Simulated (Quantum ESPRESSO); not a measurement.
## SrHfO3, cubic perovskite: the electronic dielectric constant against pressure

How does ε∞, from linear response (ph.x, fixed occupations, ions clamped), follow the pressure? The symmetry of the cell is held, so distortions that would lower it, which this phase may prefer, aren't tested.

Calculated with Quantum ESPRESSO 7.5, PBEsol, GBRV 1.5 ultrasoft potentials, cutoff 680 eV, Fermi–Dirac smearing 0.02 eV, k-mesh 7×7×7, no spin polarisation, no spin-orbit coupling.

Reference cell, relaxed at zero pressure with PBEsol (Pm-3m): a = 4.0997 Å, b = 4.0997 Å, c = 4.0997 Å, α = 90.00°, β = 90.00°, γ = 90.00°.

```csv
atom,x,y,z
Hf,0.5000,0.5000,0.5000
Sr,0.0000,0.0000,0.0000
O,0.5000,0.5000,0.0000
O,0.5000,0.0000,0.5000
O,0.0000,0.5000,0.5000
```

```
pressure (GPa)  V (Å³/atom)     ε∞  gap (eV)
            −4       14.118  4.402     3.696
             0       13.781  4.400     3.740
             5       13.415  4.401     3.785
            10       13.096  4.404     3.824
            15       12.811  4.409     3.857
            30       12.112  4.430     3.933
```

**Question.** Give the ε∞ and the long-wavelength refractive index at x = 20, a row left out above (x is the first column).

Least squares with ε = e0 + e1 x + e2 x² gives e0 = 4.4007, e1 = 6.3715e-06 and e2 = 3.251e-05. At x = 20 this is 4.414, so n = √ε = 2.101. The run itself gives 4.415, so the estimate misses by 0.001, a rounding's worth.

Along the table the mean ε∞ doesn't follow the smallest gap simply. Semilocal functionals tend to give ε∞ too large, the k-mesh wasn't converged for it (a zone-centred mesh of this size overestimates it where the gap is small), and polar lattice vibrations add to the static constant, which isn't calculated here.

Wall times in the study that this comes from, which may hold more runs than are used here (Quantum ESPRESSO's pw.x, PBEsol, SrHfO3, 5 atoms, k-mesh 7×7×7, cutoff 680.3 eV), all on 8 MPI ranks of Arm Neoverse N1, shared host:

| run | runs | wall time |
| --- | --- | --- |
| cell relaxation | 1 | 30 s |
| cell relaxation, bands at fixed density and linear response | 7 | 2.8 to 3.3 min each |

[Logs are printed without paths, hosts, clocks, repeated set-up lines and the standing remarks that a program may print on its own settings, such as how far it seeks lower states.]
